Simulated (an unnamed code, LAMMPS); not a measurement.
# Charge trapping in a frame of aqueous Ca2+ and TFSI-, 2.6 mol of salt per kg of water from 280 K (188 atoms), part 3 of 5

Aim: add and remove one electron in a frame of aqueous Ca2+ and TFSI-, 2.6 mol of salt per kg of water from 280 K (188 atoms), with atoms held and relaxed, and read trapping energy and localisation.

unnamed code; Kohn-Sham DFT, PBE+D4, PAW (set soft_2), plane waves.

The cell: 4 N, 8 S, 58 O, 8 C, 24 F, 84 H and 2 Ca. The network of contacts between molecules at the start is that of the classical potential that made the cell. The Brillouin zone is sampled at Γ only, in a cell whose shortest periodic width is 13 Å. The liquid is relaxed first.

So far. Step 2 (Single point at the start): The r.m.s. force at the start is 0.77 eV/Å. Step 3 (Relaxation): The relaxation converged after 43 steps, 12.9 eV below its start, with a largest force component of 0.028 eV/Å.

### 5. An extra electron, atoms held

The electron count changes by one with the atoms held: a vertical process, on a uniform background, with spin and a narrow Fermi–Dirac smearing. Its energy against the neutral cell hangs on the program's zero of potential.

input.yaml

```yaml
crystal:
  lattice:
    - [12.90586, 0.0, 0.0]
    - [0.0, 12.90586, 0.0]
    - [0.0, 0.0, 12.90586]
  atoms:
    [... the 188 atom lines of step 4 ...]
total_charge: -1
kpoints:
  mp_grid: { grid: [1, 1, 1] }
hamiltonian:
  xc: pbe
  dispersion: d4
scf:
  occupations: { method: fermi_dirac, width: 0.01 }
  lower_state_search: "off"
output:
  forces: true
  stress: true
  populations: true
  dos:
    method: { smearing: { sigma: 0.1 } }
    de: 0.1
    projected: { site_lists: { C: [C], Ca: [Ca], F: [F], H: [H], "N": ["N"] } }
  eigenvalues: true
  write_density: true
  write_potential: true
  volumetric_format: npy
magnetization:
  spin_polarized: true
  initial_magnetization: 1
```

Command:

```
dft run input.yaml --threads 4 --pin off --max-ram 8192MiB --backend cpu --events-out ev --progress --plain --runs-dir out
```

Numbers of over 12 decimals in the logs are rounded to 6 here.

What it wrote:

```text
[...]
Crystal: 188 atoms, lattice volume = 2149.616 Å³
Basis set: ecut = 420 eV, 42115 PW (Γ), exchange–correlation on 180×180×180 points (8 copies of the dense FFT grid, shifted against one another)
Bands: 549, of which v1, the nominal top of the filled ones, is band 361 counted from 1 (360 counted from 0)
Symmetry: 1 space group operations
[...]
k-points: 1
[...]
Starting moments: Σ|m| = 1 μB on 188 of 188 sites
[...]
SCF iter   1: F=—  HF=-68248.664882 eV  |F-HF|=—  |Δ(HF+E_count)|=         —  Δρ=1.12e-1 (↑1.10e-1 ↓1.12e-1)  dr2=2.63e3  dr2_m=2.70e-1  M=1.000 μB ∫|m|=1.058 μB  β_m=1.00  ethr=3.10e-3  ⟨swp⟩=9.0  Hψ=7630  notcnv=0  defer=318
[...]
spin=Collinear: Resta preconditioning applied to the charge; magnetization (m = ρ↑ − ρ↓) channel mixes plain (no charge-response kernel on spin).
SCF iter   2: F=—  HF=-68118.498221 eV  |F-HF|=—  |Δ(HF+E_count)|=         —  Δρ=5.08e-2 (↑4.89e-2 ↓5.08e-2)  dr2=2.32e2  dr2_m=2.44e-1  M=0.078 μB ∫|m|=0.202 μB  β_m=0.30  ethr=3.10e-3  ⟨swp⟩=10.0  Hψ=4037  notcnv=0  defer=358
[...]
SCF iter   6: F=—  HF=-68044.938971 eV  |F-HF|=—  |Δ(HF+E_count)|=   7.52e-3  Δρ=3.09e-3 (↑3.03e-3 ↓3.09e-3)  dr2=2.85e-1  dr2_m=1.75e-2  M=0.009 μB ∫|m|=0.053 μB  β_m=0.30  ethr=2.22e-4  ⟨swp⟩=5.5  Hψ=1637  notcnv=0  defer=368
[...]
spin-set hold released at iteration 6 (site moments contracting): the magnetisation degrees of freedom join the quasi-Newton model from the next iteration; the mixer history was flushed
SCF iter   7: F=—  HF=-68044.960039 eV  |F-HF|=—  |Δ(HF+E_count)|=   2.11e-2  Δρ=2.06e-3 (↑2.03e-3 ↓2.06e-3)  dr2=1.15e-1  dr2_m=9.07e-3  M=0.008 μB ∫|m|=0.039 μB  β_m=0.54  ethr=3.95e-5  ⟨swp⟩=6.0  Hψ=1760  notcnv=0  defer=368
SCF iter   8: F=—  HF=-68045.017552 eV  |F-HF|=—  |Δ(HF+E_count)|=   5.75e-2  Δρ=9.29e-4 (↑9.14e-4 ↓9.29e-4)  dr2=7.42e-2  dr2_m=6.24e-4  M=0.000 μB ∫|m|=0.014 μB  β_m=0.43  ethr=1.59e-5  ⟨swp⟩=6.0  Hψ=2037  notcnv=0  defer=368
[...]
SCF iter  16: F=-68045.006163 eV  HF=-68045.006163 eV  |F-HF|=6.24e-9  |Δ(HF+E_count)|=   7.41e-9  Δρ=5.20e-7 (↑4.85e-7 ↓5.20e-7)  dr2=9.36e-9  dr2_m=2.68e-9  M=0.000 μB ∫|m|=0.000 μB  β_m=0.48  ethr=7.10e-12  ⟨swp⟩=7.0  Hψ=5992  notcnv=0
SCF iter  17: F=-68045.006163 eV  HF=-68045.006163 eV  |F-HF|=6.55e-10  |Δ(HF+E_count)|=  1.46e-11  Δρ=2.20e-7 (↑2.04e-7 ↓2.20e-7)  dr2=1.56e-9  dr2_m=4.19e-10  M=0.000 μB ∫|m|=0.000 μB  ethr=1.30e-12  ⟨swp⟩=6.0  Hψ=5526  notcnv=0
WARN: the starting moments were not kept: the SCF closed with an absolute magnetisation of 4.6e-5 μB, where they sum to 1 μB in size (188 sites). That is at most 0.1 of that sum. Measured as dr2_m measures the in/out step, that magnetisation stands 7.7e-11 eV from none, [...]
SCF 1 converged in 17 iterations: F = -68045.006163 eV  dr2 = 1.56e-9
[...]
SCF converged after 17 iterations
Magnetization: 0.0000 μB (360.5000 up, 360.5000 down)
Absolute magnetization: 0.0000 μB (∫|ρ↑−ρ↓|, with the PAW one-centre terms)
[...]
Per-site moments (μB) at R_I (Å): [(-3.2161845609160413e-7, 0.653005), (3.121394291965841e-9, 0.599653), (5.153137623726419e-7, 0.600834), (-6.829911698123315e-8, 0.599653), (-3.164190309240542e-7, 0.551630), [...]
Free energy (F): -68045.006163 eV
[...]
Internal energy: -68044.992300 eV  (E = F + TS)
E sigma→0 (E₀):  -68044.999231 eV
Entropy (-TS):   -0.013863 eV (-0.074 meV/atom)
Fermi energy:    4.142111 eV
[...]
Σ components = -68045.006163   (vs F -68045.006163, Δ=0.00e0)
--- Forces (eV/Å), atoms counted from 1 ---
  atom   1  N      0.02643961     0.02242548    -0.02832940
  atom   2  S     -0.08019622    -0.05281614     0.11957465
  atom   3  O      0.07858621     0.07731248    -0.03533350
  atom   4  O     -0.01169347    -0.02966457    -0.06815089
[...]
atom 188  Ca    -0.01381911    -0.03173204     0.02698993
  max |Σ_I F_I| component: 1.97e-5 eV/Å
--- Stress (GPa, compression-positive) ---
        0.126640       0.029699       0.051325
        0.029699       0.385846      -0.221318
        0.051325      -0.221318       0.230153
  P = ⅓ Tr σ = 0.2475 GPa (2.475 kbar)
--- Band table (eV) ---
[...]
--- Löwdin populations: 188 sites ---
  site symbol       q [e]    m [muB]
     0      N      5.8868    -0.0000
     1      S      3.8375     0.0000
     2      O      6.7248     0.0000
[...]
187     Ca      8.2848     0.0000
  spilling = 0.013557 (of n_electrons = 721.000000)
```

It took 3.6 min on 4 threads of Arm Neoverse V1, shared host; peak memory 5.6 GiB.

The program notes that starting moments were not kept.

An extra electron, atoms held: the energy stands 4.06 eV above that of the reference. An odd electron should give 1 μB; this run ended with the carrier shared between both spins.

The levels nearest the highest filled one (over half full), pooled over k-points and spins:

| level less the highest filled one (eV) | occupation |
| --- | --- |
| -5.16 | 1 |
| -5.16 | 1 |
| 0 | 0.5 |
| 0 | 0.5 |
| 0.428 | 0 |
| 0.428 | 0 |
| 0.568 | 0 |
| 0.568 | 0 |

### 6. An extra electron, atoms relaxed

The atoms now respond to the charge; the energy gained comes from screening by the atoms, from trapping if the charge localises, and from any strain left in the reference.

input.yaml, the sections that differ from step 5:

```yaml
output:
  forces: true
relax:
  f_tol: 0.05
  max_steps: 90
# crystal, total_charge, kpoints, hamiltonian, scf, magnetization: as in step 5
```

What it wrote:

```text
[...]
Crystal: 188 atoms, lattice volume = 2149.616 Å³
Basis set: ecut = 420 eV, 42115 PW (Γ), exchange–correlation on 180×180×180 points (8 copies of the dense FFT grid, shifted against one another)
Bands: 549, of which v1, the nominal top of the filled ones, is band 361 counted from 1 (360 counted from 0)
Symmetry: 1 space group operations
[...]
k-points: 1
[...]
Starting moments: Σ|m| = 1 μB on 188 of 188 sites
[...]
SCF iter   1: F=—  HF=-68248.664884 eV  |F-HF|=—  |Δ(HF+E_count)|=         —  Δρ=1.12e-1 (↑1.10e-1 ↓1.12e-1)  dr2=2.63e3  dr2_m=2.70e-1  M=1.000 μB ∫|m|=1.058 μB  β_m=1.00  ethr=3.10e-3  ⟨swp⟩=9.0  Hψ=7630  notcnv=0  defer=318
[...]
SCF iter   2: F=—  HF=-68118.498208 eV  |F-HF|=—  |Δ(HF+E_count)|=         —  Δρ=5.08e-2 (↑4.89e-2 ↓5.08e-2)  dr2=2.32e2  dr2_m=2.44e-1  M=0.078 μB ∫|m|=0.202 μB  β_m=0.30  ethr=3.10e-3  ⟨swp⟩=10.0  Hψ=4037  notcnv=0  defer=358
[...]
SCF iter   6: F=—  HF=-68044.938981 eV  |F-HF|=—  |Δ(HF+E_count)|=   7.52e-3  Δρ=3.09e-3 (↑3.03e-3 ↓3.09e-3)  dr2=2.85e-1  dr2_m=1.75e-2  M=0.009 μB ∫|m|=0.053 μB  β_m=0.30  ethr=2.22e-4  ⟨swp⟩=5.5  Hψ=1637  notcnv=0  defer=368
[...]
SCF iter   8: F=—  HF=-68045.017547 eV  |F-HF|=—  |Δ(HF+E_count)|=   5.75e-2  Δρ=9.29e-4 (↑9.14e-4 ↓9.29e-4)  dr2=7.42e-2  dr2_m=6.24e-4  M=0.000 μB ∫|m|=0.014 μB  β_m=0.43  ethr=1.59e-5  ⟨swp⟩=6.0  Hψ=2037  notcnv=0  defer=368
[...]
SCF iter  12: F=-68045.006155 eV  HF=-68045.006164 eV  |F-HF|=8.62e-6  |Δ(HF+E_count)|=   1.15e-5  Δρ=1.40e-5 (↑1.30e-5 ↓1.40e-5)  dr2=1.10e-5  dr2_m=1.03e-6  M=0.000 μB ∫|m|=0.002 μB  β_m=0.45  ethr=4.08e-9  ⟨swp⟩=2.0  Hψ=2909  notcnv=0
SCF iter  13: F=-68045.006162 eV  HF=-68045.006163 eV  |F-HF|=6.04e-7  |Δ(HF+E_count)|=   1.25e-6  Δρ=5.36e-6 (↑4.50e-6 ↓5.36e-6)  dr2=8.78e-7  dr2_m=2.93e-7  M=0.000 μB ∫|m|=0.001 μB  ethr=1.52e-9  ⟨swp⟩=1.0  Hψ=2712  notcnv=0
[...]
SCF 1 converged in 13 iterations: F = -68045.006162 eV  dr2 = 8.78e-7
[...]
relax step   1: F+E_penalty+E_count = -68045.00616192 eV  Δ(F+E_penalty+E_count) = +0.000e0 eV  max|allowed force component| = 2.985e-1 eV/Å  Δτ_max = 0.0000 Å  (13 SCF iters, dr2 threshold 6.25e-5 eV, accepted)
[...]
relax step   2: F+E_penalty+E_count = -68045.02576844 eV  Δ(F+E_penalty+E_count) = -1.961e-2 eV  max|allowed force component| = 1.733e-1 eV/Å  Δτ_max = 0.0757 Å  (6 SCF iters, dr2 threshold 5.57e-6 eV, accepted)
[...]
relax step   3: F+E_penalty+E_count = -68045.03393926 eV  Δ(F+E_penalty+E_count) = -8.171e-3 eV  max|allowed force component| = 8.572e-2 eV/Å  Δτ_max = 0.0464 Å  (9 SCF iters, accepted)
[...]
relax step   4: F+E_penalty+E_count = -68045.03681360 eV  Δ(F+E_penalty+E_count) = -2.874e-3 eV  max|allowed force component| = 5.872e-2 eV/Å  Δτ_max = 0.0334 Å  (9 SCF iters, accepted)
[...]
relax step   5: F+E_penalty+E_count = -68045.03771654 eV  Δ(F+E_penalty+E_count) = -9.029e-4 eV  max|allowed force component| = 4.176e-2 eV/Å  Δτ_max = 0.0206 Å  (8 SCF iters, accepted)
SCF converged after 8 iterations
Magnetization: 0.0000 μB (360.5000 up, 360.5000 down)
Absolute magnetization: 0.0000 μB (∫|ρ↑−ρ↓|, with the PAW one-centre terms)
[...]
Per-site moments (μB) at R_I (Å): [(1.3465533797986442e-8, 0.652739), (-6.558125622442459e-9, 0.599766), (-1.3997086696975234e-8, 0.601382), (2.0699462357921065e-8, 0.599766), (-1.2093088871349037e-9, 0.552255), [...]
Free energy (F): -68045.037717 eV
[...]
Internal energy: -68045.023854 eV  (E = F + TS)
E sigma→0 (E₀):  -68045.030785 eV
Entropy (-TS):   -0.013863 eV (-0.074 meV/atom)
Fermi energy:    4.082764 eV
[...]
Σ components = -68045.037717   (vs F -68045.037717, Δ=0.00e0)
--- Forces (eV/Å), atoms counted from 1 ---
  atom   1  N     -0.00032306     0.00503787    -0.00441488
  atom   2  S      0.02223330    -0.01640798     0.01052161
  atom   3  O     -0.00233463     0.00758742     0.00795275
  atom   4  O     -0.01520883    -0.00284046     0.00487899
[...]
atom 188  Ca    -0.01511684     0.01154653     0.00092472
  max |Σ_I F_I| component: 1.06e-4 eV/Å
--- Relaxed structure (5 steps of the walk, 5 accepted, 0 SCFs on fresh bases) ---
  F+E_penalty+E_count = -68045.03771654 eV   max|allowed force component| = 4.176e-2 eV/Å
  atoms:
    - { symbol: N, position: [0.769734, 0.930539, 0.109470] }
    - { symbol: S, position: [0.742612, 0.00375619, 0.013332] }
    - { symbol: O, position: [0.772031, 0.112450, 0.022337] }
    - { symbol: O, position: [0.638620, 0.978716, 0.977963] }
[...]
- { symbol: Ca, position: [0.481128, 0.089853, 0.901834] }
```

The job ended after 6 min (4 threads; peak memory 5.6 GiB).

The relaxation converged after 5 steps, 0.0316 eV below its start, with a largest force component of 0.042 eV/Å.

An extra electron, atoms relaxed: the energy stands 4.03 eV above that of the reference. An odd electron should give 1 μB; this run ended with the carrier shared between both spins.

### 7. An extra electron, levels at the relaxed geometry

A single point at the new geometry gives levels and spin density.

input.yaml

```yaml
crystal:
  lattice:
    - [12.90586, 0.0, 0.0]
    - [0.0, 12.90586, 0.0]
    - [0.0, 0.0, 12.90586]
  atoms:
    - { symbol: "N", position: [0.76973, 0.93054, 0.10947] }
    - { symbol: S, position: [0.74261, 0.00376, 0.01333] }
    - { symbol: O, position: [0.77203, 0.11245, 0.02234] }
    - { symbol: O, position: [0.63862, 0.97872, 0.97796] }
    - { symbol: C, position: [0.83157, 0.94943, 0.91165] }
    - { symbol: F, position: [0.92999, 0.96062, 0.94295] }
    [... 176 atom lines left out ...]
    - { symbol: H, position: [0.72971, 0.71352, 0.25517] }
    - { symbol: O, position: [0.25773, 0.83553, 0.04397] }
    - { symbol: H, position: [0.20575, 0.82046, 0.98746] }
    - { symbol: H, position: [0.28689, 0.76866, 0.06546] }
    - { symbol: Ca, position: [0.93306, 0.74034, 0.38238] }
    - { symbol: Ca, position: [0.48113, 0.08985, 0.90183] }
total_charge: -1
kpoints:
  mp_grid: { grid: [1, 1, 1] }
hamiltonian:
  xc: pbe
  dispersion: d4
scf:
  occupations: { method: fermi_dirac, width: 0.01 }
  lower_state_search: "off"
output:
  forces: true
  stress: true
  populations: true
  dos:
    method: { smearing: { sigma: 0.1 } }
    de: 0.1
    projected: { site_lists: { C: [C], Ca: [Ca], F: [F], H: [H], "N": ["N"] } }
  eigenvalues: true
  write_density: true
  write_potential: true
  volumetric_format: npy
magnetization:
  spin_polarized: true
  initial_magnetization: 1
```

What it wrote:

```text
[...]
Crystal: 188 atoms, lattice volume = 2149.616 Å³
Basis set: ecut = 420 eV, 42115 PW (Γ), exchange–correlation on 180×180×180 points (8 copies of the dense FFT grid, shifted against one another)
Bands: 549, of which v1, the nominal top of the filled ones, is band 361 counted from 1 (360 counted from 0)
Symmetry: 1 space group operations
[...]
k-points: 1
[... 15 lines on functional and potentials left out ...]
Starting moments: Σ|m| = 1 μB on 188 of 188 sites
[...]
SCF iter   1: F=—  HF=-68246.919659 eV  |F-HF|=—  |Δ(HF+E_count)|=         —  Δρ=1.11e-1 (↑1.10e-1 ↓1.11e-1)  dr2=2.62e3  dr2_m=2.01e-1  M=1.000 μB ∫|m|=1.057 μB  β_m=1.00  ethr=3.10e-3  ⟨swp⟩=9.0  Hψ=7529  notcnv=0  defer=318
[...]
SCF iter   2: F=—  HF=-68117.632989 eV  |F-HF|=—  |Δ(HF+E_count)|=         —  Δρ=5.05e-2 (↑4.89e-2 ↓5.05e-2)  dr2=2.31e2  dr2_m=1.83e-1  M=0.099 μB ∫|m|=0.212 μB  β_m=0.30  ethr=3.10e-3  ⟨swp⟩=9.0  Hψ=4013  notcnv=0  defer=356
[...]
SCF iter   6: F=—  HF=-68044.969906 eV  |F-HF|=—  |Δ(HF+E_count)|=   3.23e-3  Δρ=3.16e-3 (↑3.08e-3 ↓3.16e-3)  dr2=3.00e-1  dr2_m=1.31e-2  M=0.008 μB ∫|m|=0.045 μB  β_m=0.30  ethr=2.30e-4  ⟨swp⟩=5.5  Hψ=1795  notcnv=0  defer=367
[...]
SCF iter   8: F=—  HF=-68045.048600 eV  |F-HF|=—  |Δ(HF+E_count)|=   5.75e-2  Δρ=8.84e-4 (↑8.70e-4 ↓8.84e-4)  dr2=6.85e-2  dr2_m=4.03e-4  M=0.002 μB ∫|m|=0.012 μB  β_m=0.44  ethr=1.69e-5  ⟨swp⟩=5.5  Hψ=1650  notcnv=0  defer=370
[...]
SCF iter  16: F=-68045.037705 eV  HF=-68045.037705 eV  |F-HF|=6.39e-9  |Δ(HF+E_count)|=   1.26e-8  Δρ=5.24e-7 (↑5.13e-7 ↓5.24e-7)  dr2=9.87e-9  dr2_m=3.14e-9  M=0.000 μB ∫|m|=0.000 μB  β_m=0.48  ethr=3.65e-12  ⟨swp⟩=7.0  Hψ=6062  notcnv=0
SCF iter  17: F=-68045.037705 eV  HF=-68045.037705 eV  |F-HF|=2.04e-10  |Δ(HF+E_count)|=  4.22e-10  Δρ=2.43e-7 (↑2.43e-7 ↓2.20e-7)  dr2=1.20e-9  dr2_m=6.90e-10  M=0.000 μB ∫|m|=0.000 μB  ethr=1.37e-12  ⟨swp⟩=6.0  Hψ=5400  notcnv=0
[...]
SCF 1 converged in 17 iterations: F = -68045.037705 eV  dr2 = 1.20e-9
[...]
SCF converged after 17 iterations
Magnetization: 0.0001 μB (360.5001 up, 360.4999 down)
Absolute magnetization: 0.0002 μB (∫|ρ↑−ρ↓|, with the PAW one-centre terms)
[...]
Per-site moments (μB) at R_I (Å): [(-1.5283348452668555e-7, 0.652742), (2.1035486297691834e-7, 0.599757), (3.116095058651702e-7, 0.601368), (4.592769922681716e-7, 0.599757), (-9.663758610192414e-7, 0.552251), [...]
Free energy (F): -68045.037705 eV
[...]
Internal energy: -68045.023842 eV  (E = F + TS)
E sigma→0 (E₀):  -68045.030773 eV
Entropy (-TS):   -0.013863 eV (-0.074 meV/atom)
Fermi energy:    4.082755 eV
[...]
Σ components = -68045.037705   (vs F -68045.037705, Δ=0.00e0)
--- Forces (eV/Å), atoms counted from 1 ---
  atom   1  N      0.00009854     0.00533931    -0.00444257
  atom   2  S      0.02295681    -0.01870835     0.01196279
  atom   3  O     -0.00176930     0.00912336     0.00771473
  atom   4  O     -0.01612595    -0.00300966     0.00453257
[...]
atom 188  Ca    -0.01527483     0.01181681     0.00170911
  max |Σ_I F_I| component: 2.72e-5 eV/Å
--- Stress (GPa, compression-positive) ---
       -0.048472       0.001334       0.018131
        0.001334       0.213658      -0.199210
        0.018131      -0.199210       0.076941
  P = ⅓ Tr σ = 0.0807 GPa (0.807 kbar)
--- Band table (eV) ---
[...]
--- Löwdin populations: 188 sites ---
  site symbol       q [e]    m [muB]
     0      N      5.8865    -0.0000
     1      S      3.8364     0.0000
     2      O      6.7231     0.0000
[...]
187     Ca      8.2833     0.0000
  spilling = 0.013534 (of n_electrons = 721.000000)
```

It took 3.6 min on 4 threads; peak memory 5.6 GiB; 14 min of CPU time.

An extra electron, levels at the relaxed geometry: the energy stands 4.03 eV above that of the reference. An odd electron should give 1 μB; this run ended with the carrier shared between both spins.

The levels nearest the highest filled one (over half full), pooled over k-points and spins:

| level less the highest filled one (eV) | occupation |
| --- | --- |
| -5.08 | 1 |
| -5.08 | 1 |
| 0 | 0.5 |
| 0 | 0.5 |
| 0.534 | 0 |
| 0.534 | 0 |
| 0.628 | 0 |
| 0.628 | 0 |

### 8. Neutral at the geometry of the electron

The neutral cell at the new geometry gives the energy of that geometry without the charge.

input.yaml

```yaml
crystal:
  lattice:
    - [12.90586, 0.0, 0.0]
    - [0.0, 12.90586, 0.0]
    - [0.0, 0.0, 12.90586]
  atoms:
    [... the 188 atom lines of step 7 ...]
kpoints:
  mp_grid: { grid: [1, 1, 1] }
hamiltonian:
  xc: pbe
  dispersion: d4
scf:
  occupations: { method: fermi_dirac, width: 0.025 }
output:
  forces: true
  stress: true
  populations: true
  dos:
    method: { smearing: { sigma: 0.1 } }
    de: 0.1
    projected: { site_lists: { C: [C], Ca: [Ca], F: [F], H: [H], "N": ["N"] } }
  eigenvalues: true
```

What it wrote:

```text
[...]
Crystal: 188 atoms, lattice volume = 2149.616 Å³
Basis set: ecut = 420 eV, 42115 PW (Γ), exchange–correlation on 180×180×180 points (8 copies of the dense FFT grid, shifted against one another)
Bands: 548, of which v1, the nominal top of the filled ones, is band 360 counted from 1 (359 counted from 0)
Symmetry: 1 space group operations
[...]
k-points: 1
[...]
SCF iter   1: F=—  HF=-68049.266192 eV  |F-HF|=—  |Δ(HF+E_count)|=         —  Δρ=4.66e-3  dr2=5.58e-1  ethr=1.77e-3  ⟨swp⟩=7.0  Hψ=2564  notcnv=0  defer=150
[...]
SCF iter   9: F=—  HF=-68049.018564 eV  |F-HF|=—  |Δ(HF+E_count)|=   1.35e-7  Δρ=4.18e-6  dr2=3.79e-7  ethr=4.75e-10  ⟨swp⟩=3.0  Hψ=701  notcnv=0  defer=183
SCF iter  10: F=-68049.018564 eV  HF=-68049.018564 eV  |F-HF|=2.80e-8  |Δ(HF+E_count)|=   2.15e-8  Δρ=1.79e-6  dr2=6.75e-8  ethr=1.39e-11  ⟨swp⟩=22.0  Hψ=3562  notcnv=0
SCF 1 converged in 10 iterations: F = -68049.018564 eV  dr2 = 6.75e-8
[...]
SCF converged after 10 iterations
Free energy (F): -68049.018564 eV
[...]
Internal energy: -68049.018564 eV  (E = F + TS)
E sigma→0 (E₀):  -68049.018564 eV
Fermi energy:    1.528450 eV
[...]
Σ components = -68049.018564   (vs F -68049.018564, Δ=0.00e0)
--- Forces (eV/Å), atoms counted from 1 ---
  atom   1  N     -0.03197065    -0.01671957     0.01600146
  atom   2  S      0.11324444     0.02535421    -0.10159161
  atom   3  O     -0.07977805    -0.06082548     0.04190276
  atom   4  O     -0.01795807     0.02019923     0.06686292
[...]
atom 188  Ca     0.00053450     0.04781624    -0.03253648
  max |Σ_I F_I| component: 9.72e-5 eV/Å
--- Stress (GPa, compression-positive) ---
       -0.238613      -0.062248      -0.014254
       -0.062248       0.072251      -0.168738
       -0.014254      -0.168738      -0.090360
  P = ⅓ Tr σ = -0.0856 GPa (-0.856 kbar)
--- Band table (eV) ---
[...]
--- Löwdin populations: 188 sites ---
  site symbol       q [e]
     0      N      5.8877
     1      S      3.8307
     2      O      6.7187
[...]
187     Ca      8.2663
  spilling = 0.013321 (of n_electrons = 720.000000)
```

The job ended after 59 s (4 threads; peak memory 3.3 GiB).

Neutral at the geometry of the electron: the energy stands 0.0474 eV above that of the reference.

[end of part 3 of 5]

[Logs are printed without paths, hosts, clocks, repeated set-up lines and the standing remarks that a program may print on its own settings, such as how far it seeks lower states.]

[Hosts, paths, dates, database ids (printed as entryN), source tags and the programs' standing remarks are cut or masked in the printed files.]
